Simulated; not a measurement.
# H on Al(111): change of the work function, part 2 of 4

Wanted: Δφ(θ) for H/Al(111), starting from the fcc site.

Plane-wave DFT, PBE, built-in PAW (set soft_1); PAW set soft_1.

So far, work function, upper face (eV): step 2 (the clean slab) 4.02.

## Step 3: Adsorbate added, k-mesh 4×4×1, coverage 0.111 ML

System of this step: Al36H (H/Al(111)). The cell holds 37 atoms: 36 Al and 1 H. Cell: a = 8.591 Å, b = 8.591 Å, c = 25.557 Å, α = 90.0°, β = 90.0°, γ = 60.0°. Vacuum lies along c.

The clean slab as it ended is repeated in the plane and the adsorbate is set on one face; the cell's size fixes the coverage, and the k-mesh shrinks with it to keep the sampling density about even. Adsorbate and upper layers relax, since the dipole depends on the height.

The input, input.yaml:

```yaml
crystal:
  lattice:
    - [8.5913473915, 0.0, 0.0]
    - [4.2956736957, 7.4403250937, 0.0]
    - [0.0, 0.0, 25.5565748902]
  atoms:
    - { symbol: Al, position: [0.0, 0.0, 0.3521598664] }
    - { symbol: Al, position: [0.1111111111, 0.1111111111, 0.4436536836] }
    - { symbol: Al, position: [0.2222222222, 0.2222222222, 0.5330712161] }
    - { symbol: Al, position: [0.0, 0.0, 0.6243628091] }
    - { symbol: Al, position: [0.0, 0.3333333333, 0.3521598664] }
    - { symbol: Al, position: [0.1111111111, 0.4444444444, 0.4436536836] }
    - { symbol: Al, position: [0.2222222222, 0.5555555556, 0.5330712161] }
    - { symbol: Al, position: [0.0, 0.3333333333, 0.6243628091] }
    - { symbol: Al, position: [0.0, 0.6666666667, 0.3521598664] }
    - { symbol: Al, position: [0.1111111111, 0.7777777778, 0.4436536836] }
    - { symbol: Al, position: [0.2222222222, 0.8888888889, 0.5330712161] }
    - { symbol: Al, position: [0.0, 0.6666666667, 0.6243628091] }
    - { symbol: Al, position: [0.3333333333, 0.0, 0.3521598664] }
    - { symbol: Al, position: [0.4444444444, 0.1111111111, 0.4436536836] }
    - { symbol: Al, position: [0.5555555556, 0.2222222222, 0.5330712161] }
    - { symbol: Al, position: [0.3333333333, 0.0, 0.6243628091] }
    - { symbol: Al, position: [0.3333333333, 0.3333333333, 0.3521598664] }
    - { symbol: Al, position: [0.4444444444, 0.4444444444, 0.4436536836] }
    - { symbol: Al, position: [0.5555555556, 0.5555555556, 0.5330712161] }
    - { symbol: Al, position: [0.3333333333, 0.3333333333, 0.6243628091] }
    - { symbol: Al, position: [0.3333333333, 0.6666666667, 0.3521598664] }
    - { symbol: Al, position: [0.4444444444, 0.7777777778, 0.4436536836] }
    - { symbol: Al, position: [0.5555555556, 0.8888888889, 0.5330712161] }
    - { symbol: Al, position: [0.3333333333, 0.6666666667, 0.6243628091] }
    - { symbol: Al, position: [0.6666666667, 0.0, 0.3521598664] }
    - { symbol: Al, position: [0.7777777778, 0.1111111111, 0.4436536836] }
    - { symbol: Al, position: [0.8888888889, 0.2222222222, 0.5330712161] }
    - { symbol: Al, position: [0.6666666667, 0.0, 0.6243628091] }
    - { symbol: Al, position: [0.6666666667, 0.3333333333, 0.3521598664] }
    - { symbol: Al, position: [0.7777777778, 0.4444444444, 0.4436536836] }
    - { symbol: Al, position: [0.8888888889, 0.5555555556, 0.5330712161] }
    - { symbol: Al, position: [0.6666666667, 0.3333333333, 0.6243628091] }
    - { symbol: Al, position: [0.6666666667, 0.6666666667, 0.3521598664] }
    - { symbol: Al, position: [0.7777777778, 0.7777777778, 0.4436536836] }
    - { symbol: Al, position: [0.8888888889, 0.8888888889, 0.5330712161] }
    - { symbol: Al, position: [0.6666666667, 0.6666666667, 0.6243628091] }
    - { symbol: H, position: [0.1111111111, 0.1111111111, 0.6478401336] }
kpoints:
  mp_grid: { grid: [4, 4, 1] }
hamiltonian:
  xc: pbe
  pseudopotentials: { kind: paw, paw: { folder: soft_1 } }
scf:
  occupations: { method: fermi_dirac, width: 0.1 }
  convergence: { dr2_threshold: 1.0e-08 }
efield:
  axis: 3
  dipole_correction: true
  ramp_position: 0.97
  ramp_width: 0.06
relax:
  f_tol: 0.02
  max_steps: 60
  constraints:
    - { sites: [0, 1, 4, 5, 8, 9, 12, 13, 16, 17, 20, 21, 24, 25, 28, 29, 32, 33] }
output:
  write_potential: true
  write_density: true
  volumetric_format: npy
```

The run is started by

```console
dft run input.yaml --threads 2 --pin off --max-ram 4096MiB --backend cpu --events-out ev --progress --plain --runs-dir out
```

Numbers of over 12 decimals in the logs are rounded to 6 here.

What it wrote:

```text
[...]
Crystal: 37 atoms, lattice volume = 1633.638 Å³
Basis set: ecut = 420 eV, 31915 PW (Γ), exchange–correlation on 120×120×360 points (8 copies of the dense FFT grid, shifted against one another)
Bands: 92, of which v1, the nominal top of the filled ones, is band 55 counted from 1 (54 counted from 0)
Symmetry: 6 space group operations
[...]
k-points: 4 of 16 (time reversal used)
[...]
SCF iter   1: F=—  HF=-19364.948748 eV  |F-HF|=—  |Δ(HF+E_count)|=         —  Δρ=1.88e-2  dr2=4.15e1  ethr=3.10e-3  p=0.000 e·Å  D=1.85e-8 V/Å  ΔV_dip=-0.00 eV  dr2_dipole=1.49e-2  V_vac-E_F(+/−)=6.50/6.50 eV  ⟨swp⟩=8.0  Hψ=2128  notcnv=0  defer=5
[...]
SCF iter  10: F=-19358.981599 eV  HF=-19358.981599 eV  |F-HF|=3.25e-9  |Δ(HF+E_count)|=   4.00e-8  Δρ=1.88e-7  dr2=1.36e-9  ethr=9.17e-12  p=0.031 e·Å  D=3.39e-3 V/Å  ΔV_dip=-0.09 eV  dr2_dipole=5.50e-11  V_vac-E_F(+/−)=3.96/4.05 eV  ⟨swp⟩=10.2  Hψ=2314  notcnv=0
SCF 1 converged in 10 iterations: F = -19358.981599 eV  dr2 = 1.36e-9
[...]
relax step   1: F+E_penalty+E_count = -19358.98159873 eV  Δ(F+E_penalty+E_count) = +0.000e0 eV  max|allowed force component| = 9.263e-1 eV/Å  Δτ_max = 0.0000 Å  (10 SCF iters, accepted)
[...]
SCF iter   7: F=-19359.166031 eV  HF=-19359.166031 eV  |F-HF|=2.17e-8  |Δ(HF+E_count)|=   1.23e-7  Δρ=3.78e-7  dr2=6.07e-9  ethr=9.17e-12  p=0.025 e·Å  D=2.81e-3 V/Å  ΔV_dip=-0.07 eV  dr2_dipole=1.48e-10  V_vac-E_F(+/−)=3.97/4.05 eV  ⟨swp⟩=10.8  Hψ=2424  notcnv=0
SCF 2 converged in 7 iterations: F = -19359.166031 eV  dr2 = 6.07e-9
[...]
relax step   2: F+E_penalty+E_count = -19359.16603119 eV  Δ(F+E_penalty+E_count) = -1.844e-1 eV  max|allowed force component| = 3.807e-1 eV/Å  Δτ_max = 0.1123 Å  (7 SCF iters, accepted)
SCF iter   1: F=—  HF=-19359.205072 eV  |F-HF|=—  |Δ(HF+E_count)|=         —  Δρ=2.03e-3  dr2=6.08e-2  ethr=1.05e-3  p=0.025 e·Å  D=2.81e-3 V/Å  ΔV_dip=-0.07 eV  dr2_dipole=9.46e-4  V_vac-E_F(+/−)=3.98/4.05 eV  ⟨swp⟩=4.2  Hψ=853  notcnv=0  defer=22
[...]
SCF iter   7: F=-19359.193264 eV  HF=-19359.193264 eV  |F-HF|=1.25e-8  |Δ(HF+E_count)|=   2.04e-7  Δρ=3.46e-7  dr2=4.65e-9  ethr=9.17e-12  p=0.020 e·Å  D=2.18e-3 V/Å  ΔV_dip=-0.06 eV  dr2_dipole=1.82e-10  V_vac-E_F(+/−)=3.99/4.05 eV  ⟨swp⟩=8.5  Hψ=2546  notcnv=0
SCF 3 converged in 7 iterations: F = -19359.193264 eV  dr2 = 4.65e-9
relax step   3: F+E_penalty+E_count = -19359.19326351 eV  Δ(F+E_penalty+E_count) = -2.723e-2 eV  max|allowed force component| = 1.977e-1 eV/Å  Δτ_max = 0.2000 Å  (7 SCF iters, accepted)
[...]
relax step   4: F+E_penalty+E_count = -19359.20238160 eV  Δ(F+E_penalty+E_count) = -9.118e-3 eV  max|allowed force component| = 3.628e-2 eV/Å  Δτ_max = 0.0233 Å  (6 SCF iters, accepted)
SCF iter   1: F=—  HF=-19359.202827 eV  |F-HF|=—  |Δ(HF+E_count)|=         —  Δρ=7.32e-5  dr2=3.44e-4  ethr=3.76e-6  p=0.018 e·Å  D=2.04e-3 V/Å  ΔV_dip=-0.05 eV  dr2_dipole=2.20e-5  V_vac-E_F(+/−)=4.00/4.05 eV  ⟨swp⟩=2.0  Hψ=679  notcnv=0  defer=22
[...]
SCF iter   5: F=-19359.202747 eV  HF=-19359.202747 eV  |F-HF|=1.86e-8  |Δ(HF+E_count)|=   6.63e-8  Δρ=3.66e-7  dr2=4.56e-9  ethr=9.17e-12  p=0.018 e·Å  D=2.03e-3 V/Å  ΔV_dip=-0.05 eV  dr2_dipole=6.77e-11  V_vac-E_F(+/−)=4.00/4.05 eV  ⟨swp⟩=10.8  Hψ=2396  notcnv=0
SCF 5 converged in 5 iterations: F = -19359.202747 eV  dr2 = 4.56e-9
relax step   5: F+E_penalty+E_count = -19359.20274661 eV  Δ(F+E_penalty+E_count) = -3.650e-4 eV  max|allowed force component| = 1.065e-3 eV/Å  Δτ_max = 0.0064 Å  (5 SCF iters, accepted)
NSCF: frozen V_eff on 4 k-points
[...]
SCF converged after 5 iterations
Free energy (F): -19359.202747 eV
[...]
Internal energy: -19358.651182 eV  (E = F + TS)
E sigma→0 (E₀):  -19358.926964 eV
Entropy (-TS):   -0.551565 eV (-14.907 meV/atom)
Fermi energy:    0.390917 eV
Dipole field:    D = 0.002031 V/Å  (p = 0.018337 e·Å, saw-weighted, corrected)
Work function:   Φ+ = 3.9971 eV   Φ− = 4.0490 eV
[...]
--- Forces (eV/Å), atoms counted from 1 ---
  atom   1  Al     0.01340925     0.00774183    -0.01030219
  atom   2  Al    -0.00000000     0.00000000     0.05180790
  atom   3  Al    -0.00092223    -0.00053245    -0.00002824
  atom   4  Al     0.00012288     0.00007094     0.00063127
  atom   5  Al     0.00000000    -0.01548366    -0.01030219
  atom   6  Al    -0.00754187    -0.06586220    -0.01045359
  atom   7  Al    -0.00077449     0.00044715    -0.00101902
  atom   8  Al     0.00000000    -0.00014188     0.00063127
  atom   9  Al     0.02179001    -0.01258047     0.02051151
  atom  10  Al     0.05326741     0.03946255    -0.01045359
  atom  11  Al    -0.00000000     0.00106489    -0.00002824
  atom  12  Al    -0.00018039     0.00010415    -0.00037551
  atom  13  Al    -0.01340925     0.00774183    -0.01030219
  atom  14  Al    -0.06080927     0.02639965    -0.01045359
  atom  15  Al     0.00000000    -0.00089431    -0.00101902
  atom  16  Al    -0.00012288     0.00007094     0.00063127
  atom  17  Al    -0.00509840    -0.00294356    -0.01794127
  atom  18  Al    -0.00000000     0.00000000     0.05410079
  atom  19  Al     0.00077449     0.00044715    -0.00101902
  atom  20  Al    -0.00048216    -0.00027837    -0.00013956
  atom  21  Al    -0.00000000     0.00588712    -0.01794127
  atom  22  Al    -0.05326741     0.03946255    -0.01045359
  atom  23  Al    -0.00038515     0.00022236    -0.00039553
  atom  24  Al    -0.00000000     0.00055675    -0.00013956
  atom  25  Al    -0.00000000     0.02516094     0.02051151
  atom  26  Al     0.06080927     0.02639965    -0.01045359
  atom  27  Al     0.00092223    -0.00053245    -0.00002824
  atom  28  Al     0.00000000    -0.00020829    -0.00037551
  atom  29  Al     0.00509840    -0.00294356    -0.01794127
  atom  30  Al     0.00754187    -0.06586220    -0.01045359
  atom  31  Al     0.00000000    -0.00044473    -0.00039553
  atom  32  Al     0.00048216    -0.00027837    -0.00013956
  atom  33  Al    -0.02179001    -0.01258047     0.02051151
  atom  34  Al    -0.00000000     0.00000000    -0.01667086
  atom  35  Al     0.00038515     0.00022236    -0.00039553
  atom  36  Al     0.00018039     0.00010415    -0.00037551
  atom  37  H     -0.00000000     0.00000000     0.00065123
  max |Σ_I F_I| component: 8.05e-6 eV/Å
--- Band table (eV) ---
  k-point 0: bands = [... 51 lower, -0.0931, -0.0260, -0.0202, -0.0202, 0.0062, 0.0144, 0.0144, 0.7182, ... 33 higher]
  k-point 1: bands = [... 51 lower, 0.0493, 0.0790, 0.1452, 0.1675, 0.1922, 0.3429, 0.3686, 0.8553, ... 33 higher]
  k-point 2: bands = [... 51 lower, 0.3429, 0.5084, 0.5515, 0.5851, 0.6129, 0.6276, 0.6354, 1.1089, ... 33 higher]
  k-point 3: bands = [... 51 lower, 0.2733, 0.4288, 0.4710, 0.5791, 0.6621, 0.7533, 0.8912, 0.9210, ... 33 higher]
--- Relaxed structure (5 steps of the walk, 5 accepted, 0 SCFs on fresh bases) ---
  F+E_penalty+E_count = -19359.20274661 eV   max|allowed force component| = 1.065e-3 eV/Å
  atoms:
    - { symbol: Al, position: [1.111111328069972e-11, 1.1111113280699718e-11, 0.3521598664] }
    - { symbol: Al, position: [0.111111, 0.111111, 0.443654] }
    - { symbol: Al, position: [0.221369, 0.221369, 0.534179] }
    - { symbol: Al, position: [-0.00397298, -0.00397298, 0.624603] }
    - { symbol: Al, position: [1.1111112030448567e-11, 0.333333, 0.3521598664] }
    - { symbol: Al, position: [0.111111, 0.444444, 0.443654] }
    - { symbol: Al, position: [0.221699, 0.555817, 0.533355] }
    - { symbol: Al, position: [-0.00397298, 0.341279, 0.624603] }
    - { symbol: Al, position: [-2.2222168549745902e-11, 0.666667, 0.3521598664] }
    - { symbol: Al, position: [0.111111, 0.777778, 0.443654] }
    - { symbol: Al, position: [0.221369, 0.890594, 0.534179] }
    - { symbol: Al, position: [-0.000702786, 0.667018, 0.624719] }
    - { symbol: Al, position: [0.333333, 1.1111113280699718e-11, 0.3521598664] }
    - { symbol: Al, position: [0.444444, 0.111111, 0.443654] }
    - { symbol: Al, position: [0.555817, 0.221699, 0.533355] }
    - { symbol: Al, position: [0.341279, -0.00397298, 0.624603] }
    - { symbol: Al, position: [0.333333, 0.333333, 0.3521598664] }
    - { symbol: Al, position: [0.444444, 0.444444, 0.443654] }
    - { symbol: Al, position: [0.555817, 0.555817, 0.533355] }
    - { symbol: Al, position: [0.333116, 0.333116, 0.624216] }
    - { symbol: Al, position: [0.333333, 0.666667, 0.3521598664] }
    - { symbol: Al, position: [0.444444, 0.777778, 0.443654] }
    - { symbol: Al, position: [0.555978, 0.888678, 0.532616] }
    - { symbol: Al, position: [0.333116, 0.667102, 0.624216] }
    - { symbol: Al, position: [0.666667, -2.2222204306928896e-11, 0.3521598664] }
    - { symbol: Al, position: [0.777778, 0.111111, 0.443654] }
    - { symbol: Al, position: [0.890594, 0.221369, 0.534179] }
    - { symbol: Al, position: [0.667018, -0.000702786, 0.624719] }
    - { symbol: Al, position: [0.666667, 0.333333, 0.3521598664] }
    - { symbol: Al, position: [0.777778, 0.444444, 0.443654] }
    - { symbol: Al, position: [0.888678, 0.555978, 0.532616] }
    - { symbol: Al, position: [0.667102, 0.333116, 0.624216] }
    - { symbol: Al, position: [0.666667, 0.666667, 0.3521598664] }
    - { symbol: Al, position: [0.777778, 0.777778, 0.443654] }
    - { symbol: Al, position: [0.888678, 0.888678, 0.532616] }
    - { symbol: Al, position: [0.667018, 0.667018, 0.624719] }
    - { symbol: H, position: [0.111111, 0.111111, 0.660058] }
```

Wall time 2.7 min (2 threads of Arm Neoverse V1, shared host); peak memory 1.9 GiB.

Relaxation path:

```
step  energy less that of the first step (eV)  largest force component (eV/Å)
   1                                   0.0000                          0.9263
   2                                  -0.1844                          0.3807
   3                                  -0.2117                          0.1977
   4                                  -0.2208                          0.0363
   5                                  -0.2211                          0.0011
```

The run keeps the 6 symmetry operations that it works with, so distortions that break them were not tested.

The atoms that moved most (Å):

| atom | dx | dy | dz | length |
| --- | --- | --- | --- | --- |
| H37 | 0.000 | 0.000 | 0.312 | 0.312 |
| Al8 | 0.000 | 0.059 | 0.006 | 0.059 |
| Al4 | -0.051 | -0.030 | 0.006 | 0.059 |
| Al16 | 0.051 | -0.030 | 0.006 | 0.059 |
| Al3 | -0.011 | -0.006 | 0.028 | 0.031 |
| Al11 | 0.000 | 0.013 | 0.028 | 0.031 |
| Al27 | 0.011 | -0.006 | 0.028 | 0.031 |
| Al35 | -0.003 | -0.002 | -0.012 | 0.012 |

Final coordinates:

```
Al H
1.0
     8.59135    0.00000    0.00000
     4.29567    7.44033    0.00000
     0.00000    0.00000   25.55657
Al H
36 1
Direct
  0.00000 0.00000 0.35216
  0.11111 0.11111 0.44365
  0.22137 0.22137 0.53418
  0.99603 0.99603 0.62460
  0.00000 0.33333 0.35216
  0.11111 0.44444 0.44365
  0.22170 0.55582 0.53335
  0.99603 0.34128 0.62460
  0.00000 0.66667 0.35216
  0.11111 0.77778 0.44365
  0.22137 0.89059 0.53418
  0.99930 0.66702 0.62472
  0.33333 0.00000 0.35216
  0.44444 0.11111 0.44365
  0.55582 0.22170 0.53335
  0.34128 0.99603 0.62460
  0.33333 0.33333 0.35216
  0.44444 0.44444 0.44365
  0.55582 0.55582 0.53335
  0.33312 0.33312 0.62422
  0.33333 0.66667 0.35216
  0.44444 0.77778 0.44365
  0.55598 0.88868 0.53262
  0.33312 0.66710 0.62422
  0.66667 0.00000 0.35216
  0.77778 0.11111 0.44365
  0.89059 0.22137 0.53418
  0.66702 0.99930 0.62472
  0.66667 0.33333 0.35216
  0.77778 0.44444 0.44365
  0.88868 0.55598 0.53262
  0.66710 0.33312 0.62422
  0.66667 0.66667 0.35216
  0.77778 0.77778 0.44365
  0.88868 0.88868 0.53262
  0.66702 0.66702 0.62472
  0.11111 0.11111 0.66006
```

Numbers from this step:

```
energy at zero smearing        : -19358.9270 eV
work function, upper face      : 3.997 eV
work function, lower face      : 4.049 eV
dipole along the normal        : 0.01834 e·Å
step between the vacuum levels : -0.05191 eV
```

Running mean over 2.338 Å of the planar mean; the ramp of the sawtooth is left out. The electron's electrostatic potential energy less the Fermi level by z:

```
z (Å)  electron's electrostatic potential energy less the Fermi level (eV)
  3.0                                                                 4.05
  3.5                                                                 4.05
  4.0                                                                 4.05
  4.5                                                                 4.05
  5.0                                                                 4.04
  5.5                                                                 4.02
  6.0                                                                 3.95
  6.5                                                                 3.72
  7.0                                                                 2.93
  7.5                                                                 1.06
  8.0                                                               -0.982
  8.5                                                                -2.96
  9.0                                                                -3.89
  9.5                                                                -4.05
 10.0                                                                -4.07
 10.5                                                                -4.10
 11.0                                                                -4.10
 11.5                                                                -4.14
 12.0                                                                -4.24
 12.5                                                                -4.24
 13.0                                                                -4.24
 13.5                                                                -4.14
 14.0                                                                -4.13
 14.5                                                                -4.14
 15.0                                                                -4.13
 15.5                                                                -4.13
 16.0                                                                -4.01
 16.5                                                                -2.99
 17.0                                                               -0.990
 17.5                                                                 1.07
 18.0                                                                 2.92
 18.5                                                                 3.68
 19.0                                                                 3.91
 19.5                                                                 3.97
 20.0                                                                 3.99
 20.5                                                                 3.99
 21.0                                                                 4.00
 21.5                                                                 4.00
 22.0                                                                 4.00
 22.5                                                                 4.00
```

The relaxation took 5 steps and lowered the energy by 0.22 eV; the largest force on the free atoms ends at 0.0011 eV/Å.

The covered face has 4.00 eV, -0.02 eV against the clean one; the bare back face has moved by +0.03 eV, a measure of how thin the slab is.

(Continued in part 3 of 4.)

[Logs are printed without paths, hosts, clocks, repeated set-up lines and the standing remarks that a program may print on its own settings, such as how far it seeks lower states.]

[Hosts, paths, dates, database ids (printed as entryN), source tags and the programs' standing remarks are cut or masked in the printed files.]

[Maps of the electrostatic potential energy from the program leave out the sawtooth potential of an applied field or a dipole correction, so their vacuum need not be flat; planar profiles and work functions include it.]
